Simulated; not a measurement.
# 3-layer 1T-ZnBr2 (AA) in a perpendicular field, part 4 of 4

What dipole does a perpendicular field induce in the 3-layer 1T-ZnBr2 (AA), and does the gap follow? A positive field points along +c.

Plane-wave DFT, LDA, built-in PAW (the session's first sound run).

So far, gap on the k-mesh (eV): step 2 (relaxing the slab) 3.28; step 6 (atoms held, field 0.1 V/Å) 3.08; step 7 (atoms held, field 0.2 V/Å) 2.80; step 10 (relaxing in the field, field 0.1 V/Å) 3.13; step 11 (relaxing in the field, field -0.1 V/Å) 3.13.

**13. With spin-orbit coupling, k-mesh 12×12×1**

This step: plane-wave DFT, PBE, fully relativistic PAW with spin-orbit coupling.

Heavy atoms split their bands by spin-orbit coupling, so this run uses fully relativistic files and two-component states.

The input, input.yaml:

```yaml
crystal:
  lattice:
    - [3.6629192781, 0.0, 0.0]
    - [-1.8314596391, 3.1721811469, 0.0]
    - [0.0, 0.0, 33.0193598603]
  atoms:
    - { symbol: Br, position: [0.6666666667, 0.3333333333, 0.2725673677] }
    - { symbol: Zn, position: [0.0, 0.0, 0.3166566826] }
    - { symbol: Br, position: [0.3333333333, 0.6666666667, 0.3608213869] }
    - { symbol: Br, position: [0.6666666667, 0.3333333333, 0.455853005] }
    - { symbol: Zn, position: [0.0, 0.0, 0.5] }
    - { symbol: Br, position: [0.3333333333, 0.6666666667, 0.544146995] }
    - { symbol: Br, position: [0.6666666667, 0.3333333333, 0.6391786131] }
    - { symbol: Zn, position: [0.0, 0.0, 0.6833433174] }
    - { symbol: Br, position: [0.3333333333, 0.6666666667, 0.7274326323] }
kpoints:
  mp_grid: { grid: [12, 12, 1] }
  band_path:
    path: [[0, 0, 0], [0.5, 0, 0], [0.33333333, 0.33333333, 0], [0, 0, 0]]
    npoints: 16
hamiltonian:
  xc: pbe
  pseudopotentials: { kind: paw_fr }
magnetization:
  noncollinear: true
  spin_orbit: true
scf:
  occupations: { method: fermi_dirac, width: 0.02585 }
  convergence: { dr2_threshold: 1.0e-09 }
efield:
  axis: 3
  dipole_correction: true
  ramp_position: 0.97
  ramp_width: 0.06
  amplitude: 0
output:
  write_potential: true
  write_density: true
  volumetric_format: npy
```

On the command line:

```
$ dft run input.yaml --threads 4 --pin off --max-ram 12288MiB --backend cpu --events-out ev --progress --plain --runs-dir out
```

Numbers of over 12 decimals in the logs are rounded to 6 here.

Output:

```text
[...]
non-collinear run that drives no moment, with spin-orbit: no starting moment large enough to seed its density (crystal.atoms[].spin), no starting occupations that ask for one, no magnetisation constraint and no magnetic field, so the semilocal B_xc is pinned to zero
Crystal: 9 atoms, lattice volume = 383.667 Å³
Basis set: ecut = 420 eV, 7455 PW (Γ)
Bands: 96, of which v1, the nominal top of the filled ones, is band 78 counted from 1 (77 counted from 0)
Symmetry: 6 space group operations + 6 with time reversal
k-points: 19 of 144 (time reversal used)
Projection manifold: j_resolved (fully-relativistic pseudo-atomic orbitals)
[...]
SCF iter   1: F=—  HF=-26666.500609 eV  |F-HF|=—  |Δ(HF+E_count)|=         —  Δρ=2.09e-2  dr2=3.33e0  dr2_m=0.00e0 (ungated)  ethr=3.10e-3  |M|=0.00e0 ∫|m|=0.00e0 μB  |m|>n=0.0e0 m-floor=0.0e0 τ_xc=0.0e0  β_m=0.30  p=0.000 e·Å  D=6.91e-14 V/Å  ΔV_dip=-0.00 eV  dr2_dipole=2.46e-7  V_vac-E_F(+/−)=4.88/4.88 eV  ⟨swp⟩=11.7  Hψ=11465  notcnv=0  defer=36
[...]
spin=Noncollinear: Resta preconditioning applied to the charge; magnetization (m_x, m_y, m_z) channels mix plain (no charge-response kernel on spin).
SCF iter   2: F=—  HF=-26665.791508 eV  |F-HF|=—  |Δ(HF+E_count)|=   7.09e-1  Δρ=1.47e-2  dr2=1.01e0  dr2_m=0.00e0 (ungated)  ethr=3.10e-3  |M|=0.00e0 ∫|m|=0.00e0 μB  |m|>n=0.0e0 m-floor=0.0e0 τ_xc=0.0e0  β_m=0.46  p=0.000 e·Å  D=4.78e-5 V/Å  ΔV_dip=-0.00 eV  dr2_dipole=1.13e-7  V_vac-E_F(+/−)=4.99/4.99 eV  ⟨swp⟩=2.9  Hψ=3416  notcnv=0  defer=215
[...]
SCF iter  11: F=-26665.500766 eV  HF=-26665.500766 eV  |F-HF|=1.01e-9  |Δ(HF+E_count)|=   1.23e-8  Δρ=3.58e-7  dr2=6.86e-10  dr2_m=0.00e0 (ungated)  ethr=1.28e-12  |M|=0.00e0 ∫|m|=0.00e0 μB  |m|>n=0.0e0 m-floor=0.0e0 τ_xc=0.0e0  p=-0.000 e·Å  D=-1.98e-7 V/Å  ΔV_dip=0.00 eV  dr2_dipole=1.12e-12  V_vac-E_F(+/−)=4.99/4.99 eV  ⟨swp⟩=17.3  Hψ=8624  notcnv=0
SCF 1 converged in 11 iterations: F = -26665.500766 eV  dr2 = 6.86e-10
[...]
SCF converged after 11 iterations
Magnetization: |M| = 0.0000 μB,  M = (+0.0000, +0.0000, +0.0000) μB
Absolute magnetization: 0.0000 μB (∫|m|)
  site 0: m = (+0.0000, +0.0000, +0.0000) μB, |m| = 0.0000 μB  (R = 1.06 Å)
  site 1: m = (+0.0000, +0.0000, +0.0000) μB, |m| = 0.0000 μB  (R = 1.06 Å)
  site 2: m = (+0.0000, +0.0000, +0.0000) μB, |m| = 0.0000 μB  (R = 1.06 Å)
  site 3: m = (+0.0000, +0.0000, +0.0000) μB, |m| = 0.0000 μB  (R = 1.06 Å)
  site 4: m = (+0.0000, +0.0000, +0.0000) μB, |m| = 0.0000 μB  (R = 1.06 Å)
  site 5: m = (+0.0000, +0.0000, +0.0000) μB, |m| = 0.0000 μB  (R = 1.06 Å)
  site 6: m = (+0.0000, +0.0000, +0.0000) μB, |m| = 0.0000 μB  (R = 1.06 Å)
  site 7: m = (+0.0000, +0.0000, +0.0000) μB, |m| = 0.0000 μB  (R = 1.06 Å)
  site 8: m = (+0.0000, +0.0000, +0.0000) μB, |m| = 0.0000 μB  (R = 1.06 Å)
Free energy (F): -26665.500766 eV
[...]
Internal energy: -26665.500766 eV  (E = F + TS)
E sigma→0 (E₀):  -26665.500766 eV
Fermi energy:    1.253343 eV
Dipole field:    D = 0.000001 V/Å  (p = 0.000002 e·Å, saw-weighted, corrected)
Work function:   Φ+ = 4.9853 eV   Φ− = 4.9854 eV
[...]
--- Band table (eV; the first three rows and the last of 19) ---
  k-point 0: bands = [... 74 lower, -0.4459, -0.4459, -0.4101, -0.4101, 3.0264, 3.0264, 3.4303, 3.4303, ... 14 higher]
  k-point 1: bands = [... 74 lower, -0.5382, -0.5382, -0.5030, -0.5030, 3.3832, 3.3832, 3.7016, 3.7016, ... 14 higher]
  k-point 2: bands = [... 74 lower, -0.5846, -0.5846, -0.5075, -0.5075, 3.9777, 3.9777, 4.0999, 4.0999, ... 14 higher]
  k-point 18: bands = [... 74 lower, -1.0813, -1.0813, -0.9724, -0.9724, 3.5754, 3.5754, 3.8859, 3.8859, ... 14 higher]
```

It took 2.6 min on 4 threads of Intel Xeon Platinum 8259CL at 2.50GHz (Skylake/Cascade Lake), shared host; peak memory 3.5 GiB; 10 min of CPU time.

Numbers from this step:

* gap on the k-mesh: 3.346 eV
* dipole along the normal: 1.76e-6 e·Å
* gap along the path: 3.346 eV
* smallest direct gap along the path: 3.437 eV
* ionisation energy, upper face: 6.649 eV
* electron affinity, upper face: 3.302 eV
* gap, the smaller of path and mesh: 3.346 eV

Electronic bands along the path, in eV, zero at the Fermi level of the run, which the smearing sets inside the gap:

| point | band 75 | band 76 | band 77 | band 78 | band 79 | band 80 | band 81 | band 82 |
| --- | --- | --- | --- | --- | --- | --- | --- | --- |
| Γ | -1.70 | -1.70 | -1.66 | -1.66 | 1.77 | 1.77 | 2.18 | 2.18 |
| halfway | -1.90 | -1.90 | -1.80 | -1.80 | 2.55 | 2.55 | 2.75 | 2.75 |
| M | -2.03 | -2.03 | -1.96 | -1.96 | 1.68 | 1.68 | 1.74 | 1.74 |
| halfway | -2.26 | -2.26 | -2.16 | -2.16 | 2.26 | 2.26 | 2.33 | 2.33 |
| K | -2.33 | -2.33 | -2.23 | -2.23 | 2.32 | 2.32 | 2.63 | 2.63 |
| halfway | -2.10 | -2.10 | -1.98 | -1.98 | 2.89 | 2.89 | 2.94 | 2.94 |
| Γ | -1.70 | -1.70 | -1.66 | -1.66 | 1.77 | 1.77 | 2.18 | 2.18 |

The gap is 3.35 eV, with the valence edge 6.65 eV and the conduction edge 3.30 eV under the upper vacuum level.

**14. With spin-orbit coupling, k-mesh 12×12×1, field 0.3 V/Å**

The same in a field along the normal.

Edit input.yaml of step 13 so:

```diff
@@ -17,5 +17,3 @@
   mp_grid: { grid: [12, 12, 1] }
-  band_path:
-    path: [[0, 0, 0], [0.5, 0, 0], [0.33333333, 0.33333333, 0], [0, 0, 0]]
-    npoints: 16
+  band_path: { path: [[0, 0, 0], [0.12, 0, 0]], npoints: 24 }
 hamiltonian:
@@ -32,5 +30,5 @@
   dipole_correction: true
-  ramp_position: 0.97
-  ramp_width: 0.06
-  amplitude: 0
+  ramp_position: 0.9645
+  ramp_width: 0.071
+  amplitude: 0.3
 output:
```

Output:

```text
[...]
Crystal: 9 atoms, lattice volume = 383.667 Å³
Basis set: ecut = 420 eV, 7455 PW (Γ)
Bands: 96, of which v1, the nominal top of the filled ones, is band 78 counted from 1 (77 counted from 0)
Symmetry: 6 space group operations + 6 with time reversal
k-points: 19 of 144 (time reversal used)
[...]
k-point 1: bands = [... 74 lower, -0.3565, -0.3433, -0.0816, -0.0784, 3.0936, 3.1071, 3.7563, 3.7576, ... 14 higher]
  k-point 2: bands = [... 74 lower, -0.5679, -0.5548, -0.1237, -0.1226, 3.5977, 3.6117, 4.1262, 4.1296, ... 14 higher]
  k-point 18: bands = [... 74 lower, -0.8584, -0.7876, -0.7506, -0.6917, 3.3358, 3.3359, 3.8713, 3.8731, ... 14 higher]
[key lines of the parts left out:]
SCF converged after 13 iterations
Magnetization: |M| = 0.0000 μB,  M = (+0.0000, +0.0000, +0.0000) μB
Free energy (F): -26665.540224 eV
Fermi energy:    1.269696 eV
Dipole field:    D = 0.124096 V/Å  (p = 0.263117 e·Å, saw-weighted, corrected)
```

The job ended after 2.2 min (4 threads; peak memory 3.5 GiB).

Numbers from this step:

| Property | Result |
| --- | --- |
| gap on the k-mesh | 2.526 eV |
| dipole along the normal | 0.2631 e·Å |
| gap along the path | 2.760 eV |
| smallest direct gap along the path | 2.760 eV |
| gap, the smaller of path and mesh | 2.526 eV |

The dipole is 0.263 e·Å, and the gap 2.526 eV.

**15. A changed input: hamiltonian.xc = "rpbe"**

This step: plane-wave DFT, LDA, built-in PAW, but for the change named below.

A run with a changed input: it repeats the earlier run at 0.05 V/Å with hamiltonian.xc from lda to rpbe.

input.yaml, the sections that differ from step 14:

```yaml
kpoints:
  mp_grid: { grid: [18, 18, 1] }
  band_path:
    path: [[0, 0, 0], [0.5, 0, 0], [0.33333333, 0.33333333, 0], [0, 0, 0]]
    npoints: 16
hamiltonian:
  xc: rpbe
scf:
  occupations: { method: fermi_dirac, width: 0.02585 }
  convergence: { dr2_threshold: 1.0e-10 }
efield:
  axis: 3
  dipole_correction: true
  ramp_position: 0.97
  ramp_width: 0.06
  amplitude: 0.05
# crystal, output: as in step 14
# magnetization: removed
```

Output:

```text
[...]
Crystal: 9 atoms, lattice volume = 383.667 Å³
Basis set: ecut = 420 eV, 7455 PW (Γ)
Bands: 48, of which v1, the nominal top of the filled ones, is band 39 counted from 1 (38 counted from 0)
Symmetry: 6 space group operations
k-points: 37 of 324 (time reversal used)
[...]
SCF iter   1: F=—  HF=-26717.702136 eV  |F-HF|=—  |Δ(HF+E_count)|=         —  Δρ=2.16e-2  dr2=3.42e0  ethr=3.10e-3  p=0.055 e·Å  D=2.58e-2 V/Å  ΔV_dip=-0.85 eV  dr2_dipole=4.75e-4  V_vac-E_F(+/−)=5.11/4.44 eV  ⟨swp⟩=12.2  Hψ=9826  notcnv=0
[...]
SCF iter  13: F=-26716.742301 eV  HF=-26716.742301 eV  |F-HF|=4.37e-11  |Δ(HF+E_count)|=  1.09e-11  Δρ=9.66e-8  dr2=2.39e-11  ethr=1.00e-12  p=0.044 e·Å  D=2.05e-2 V/Å  ΔV_dip=-0.68 eV  dr2_dipole=5.27e-15  V_vac-E_F(+/−)=5.31/4.46 eV  ⟨swp⟩=16.3  Hψ=6844  notcnv=0
SCF 1 converged in 13 iterations: F = -26716.742301 eV  dr2 = 2.39e-11
[...]
SCF converged after 13 iterations
Free energy (F): -26716.742301 eV
[...]
Internal energy: -26716.742301 eV  (E = F + TS)
E sigma→0 (E₀):  -26716.742301 eV
Fermi energy:    1.357779 eV
Dipole field:    D = 0.020526 V/Å  (p = 0.043520 e·Å, saw-weighted, corrected)
Work function:   not extracted (applied field tilts the vacuum); planar V_es + V_field profile in the machine report
[...]
--- Band table (eV; the first three rows and the last of 37) ---
  k-point 0: bands = [... 35 lower, -0.5413, -0.5413, -0.4462, -0.4462, 3.2717, 3.6562, 4.1583, 5.1698, ... 5 higher]
  k-point 1: bands = [... 35 lower, -0.6139, -0.5529, -0.5308, -0.4342, 3.4328, 3.7821, 4.2393, 5.3335, ... 5 higher]
  k-point 2: bands = [... 35 lower, -0.7751, -0.6124, -0.5239, -0.4239, 3.8104, 4.0695, 4.3957, 5.6561, ... 5 higher]
  k-point 36: bands = [... 35 lower, -1.2171, -1.2089, -0.9386, -0.9263, 3.7660, 4.0706, 4.3788, 6.8710, ... 5 higher]
```

It took 32 s on 4 threads; peak memory 1.2 GiB.

This step gave:

- gap on the k-mesh: 3.527 eV
- dipole along the normal: 0.04352 e·Å
- gap along the path: 3.528 eV
- smallest direct gap along the path: 3.718 eV
- gap, the smaller of path and mesh: 3.527 eV

Electronic bands along the path, in eV, zero at the Fermi level of the run, which the smearing sets inside the gap:

| point | band 36 | band 37 | band 38 | band 39 | band 40 | band 41 | band 42 | band 43 |
| --- | --- | --- | --- | --- | --- | --- | --- | --- |
| Γ | -1.90 | -1.90 | -1.80 | -1.80 | 1.91 | 2.30 | 2.80 | 3.81 |
| halfway | -2.15 | -2.07 | -1.96 | -1.85 | 2.62 | 2.83 | 3.03 | 4.44 |
| M | -2.32 | -2.24 | -2.11 | -1.99 | 1.75 | 1.85 | 1.99 | 4.51 |
| halfway | -2.50 | -2.47 | -2.29 | -2.20 | 2.32 | 2.41 | 2.52 | 5.19 |
| K | -2.57 | -2.57 | -2.30 | -2.28 | 2.41 | 2.71 | 3.02 | 5.51 |
| halfway | -2.51 | -2.37 | -2.16 | -2.02 | 2.93 | 3.00 | 3.11 | 4.91 |
| Γ | -1.90 | -1.90 | -1.80 | -1.80 | 1.91 | 2.30 | 2.80 | 3.81 |

| quantity | this run | earlier run | difference |
| --- | --- | --- | --- |
| dipole along the normal (e·Å) | 0.04352 | 0.04422 | -7.0e-4 |
| gap along the path (eV) | 3.528 | 3.205 | 0.32 |
| smallest direct gap along the path (eV) | 3.718 | 3.262 | 0.46 |
| gap on the k-mesh (eV) | 3.527 | 3.204 | 0.32 |

What moves beyond 0.01 in its unit (for the dipole 0.5 % and 5e-5 e·Å): smallest direct gap along the path (+0.456 eV), gap along the path (+0.323 eV), gap on the k-mesh (+0.323 eV) and dipole along the normal (-0.000698 e·Å).

**16. A changed input: scf.algorithm = "density_mixing"**

This step: plane-wave DFT, LDA, built-in PAW.

Another changed input: it repeats the earlier run at 0.05 V/Å with scf.algorithm to density_mixing.

Edit input.yaml of step 15 so:

```diff
@@ -21,3 +21,3 @@
 hamiltonian:
-  xc: rpbe
+  xc: lda
 scf:
@@ -25,2 +25,3 @@
   convergence: { dr2_threshold: 1.0e-10 }
+  algorithm: density_mixing
 efield:
```

Output:

```text
[...]
Crystal: 9 atoms, lattice volume = 383.667 Å³
Basis set: ecut = 420 eV, 7455 PW (Γ)
Bands: 48, of which v1, the nominal top of the filled ones, is band 39 counted from 1 (38 counted from 0)
Symmetry: 6 space group operations
k-points: 37 of 324 (time reversal used)
[...]
SCF iter   1: F=—  HF=-25909.983853 eV  |F-HF|=—  |Δ(HF+E_count)|=         —  Δρ=2.02e-2  dr2=3.05e0  ethr=3.10e-3  p=0.055 e·Å  D=2.58e-2 V/Å  ΔV_dip=-0.85 eV  dr2_dipole=4.68e-4  V_vac-E_F(+/−)=5.65/4.98 eV  ⟨swp⟩=13.2  Hψ=10263  notcnv=0  defer=1
[...]
SCF iter  12: F=-25908.963593 eV  HF=-25908.963593 eV  |F-HF|=4.73e-11  |Δ(HF+E_count)|=  2.00e-10  Δρ=1.09e-7  dr2=5.34e-11  ethr=1.00e-12  p=0.044 e·Å  D=2.09e-2 V/Å  ΔV_dip=-0.69 eV  dr2_dipole=1.33e-13  V_vac-E_F(+/−)=5.74/4.91 eV  ⟨swp⟩=16.6  Hψ=6777  notcnv=0
SCF 1 converged in 12 iterations: F = -25908.963593 eV  dr2 = 5.34e-11
[...]
SCF converged after 12 iterations
Free energy (F): -25908.963593 eV
[...]
Internal energy: -25908.963593 eV  (E = F + TS)
E sigma→0 (E₀):  -25908.963593 eV
Fermi energy:    0.856601 eV
Dipole field:    D = 0.020855 V/Å  (p = 0.044219 e·Å, saw-weighted, corrected)
Work function:   not extracted (applied field tilts the vacuum); planar V_es + V_field profile in the machine report
[...]
--- Band table (eV; the first three rows and the last of 37) ---
  k-point 0: bands = [... 35 lower, -0.8732, -0.8732, -0.7872, -0.7872, 2.4749, 2.9280, 3.4653, 4.4470, ... 5 higher]
  k-point 1: bands = [... 35 lower, -0.9479, -0.9016, -0.8621, -0.7741, 2.6580, 3.0684, 3.5580, 4.6247, ... 5 higher]
  k-point 2: bands = [... 35 lower, -1.1175, -0.9467, -0.8554, -0.7627, 3.0828, 3.3863, 3.7393, 5.0372, ... 5 higher]
  k-point 36: bands = [... 35 lower, -1.5865, -1.5785, -1.2885, -1.2757, 3.1234, 3.4565, 3.7917, 6.2192, ... 5 higher]
```

Run time: 31 s. Hardware: 4 threads; peak memory 1.2 GiB; 2 min of CPU time.

This step gave:

* gap on the k-mesh: 3.204 eV
* dipole along the normal: 0.04422 e·Å
* gap along the path: 3.205 eV
* smallest direct gap along the path: 3.262 eV
* gap, the smaller of path and mesh: 3.204 eV

The electronic bands at the labelled points (eV, zero at the Fermi level of the run, which the smearing sets inside the gap):

| point | band 36 | band 37 | band 38 | band 39 | band 40 | band 41 | band 42 | band 43 |
| --- | --- | --- | --- | --- | --- | --- | --- | --- |
| Γ | -1.73 | -1.73 | -1.64 | -1.64 | 1.62 | 2.07 | 2.61 | 3.59 |
| halfway | -1.99 | -1.91 | -1.80 | -1.69 | 2.48 | 2.70 | 2.91 | 4.30 |
| M | -2.19 | -2.09 | -1.96 | -1.83 | 1.58 | 1.69 | 1.84 | 4.31 |
| halfway | -2.38 | -2.34 | -2.15 | -2.05 | 2.19 | 2.29 | 2.39 | 5.01 |
| K | -2.44 | -2.44 | -2.15 | -2.13 | 2.27 | 2.60 | 2.94 | 5.36 |
| halfway | -2.38 | -2.23 | -2.00 | -1.86 | 2.83 | 2.90 | 3.00 | 5.08 |
| Γ | -1.73 | -1.73 | -1.64 | -1.64 | 1.62 | 2.07 | 2.61 | 3.59 |

| quantity | this run | earlier run | difference |
| --- | --- | --- | --- |
| dipole along the normal (e·Å) | 0.04422 | 0.04422 | 0 |
| gap along the path (eV) | 3.205 | 3.205 | 0 |
| smallest direct gap along the path (eV) | 3.262 | 3.262 | 0 |
| gap on the k-mesh (eV) | 3.204 | 3.204 | 0 |

Nothing in the table moves by 0.01 in its unit (for the dipole 0.5 % and 5e-5 e·Å).

**17. Results**

- gap without field: 3.28 eV
- ionisation energy, upper face: 7.00 eV
- electron affinity, upper face: 3.72 eV
- equivalent conductor thickness, atoms held: 13.8 Å
- equivalent conductor thickness, atoms relaxed: 14.6 Å

What this shows: The induced dipole equals that of a perfect conductor 13.77 Å thick, while the outer atoms lie 15.02 Å apart; an out-of-plane ε follows only once a thickness t is chosen, by 1 − 1/ε = 13.77 Å / t. The gap goes from 3.28 eV to 2.51 eV at 0.3 V/Å. In a field the lowest empty level of a wide-gap layer can be a state in the vacuum, whose place depends on the cell. Letting the atoms follow the field adds 0.82 Å to the equivalent conductor thickness: the ionic part of the response. With the field reversed the gap is 3.20 eV at -0.05 V/Å. Semilocal functionals give gaps that are too small, and excitons are not included. The field series itself is without spin-orbit coupling.

[Logs are printed without paths, hosts, clocks, repeated set-up lines and the standing remarks that a program may print on its own settings, such as how far it seeks lower states.]

[Hosts, paths, dates, database ids (printed as entryN), source tags and the programs' standing remarks are cut or masked in the printed files.]

[Maps of the electrostatic potential energy from the program leave out the sawtooth potential of an applied field or a dipole correction, so their vacuum need not be flat; planar profiles and work functions include it.]
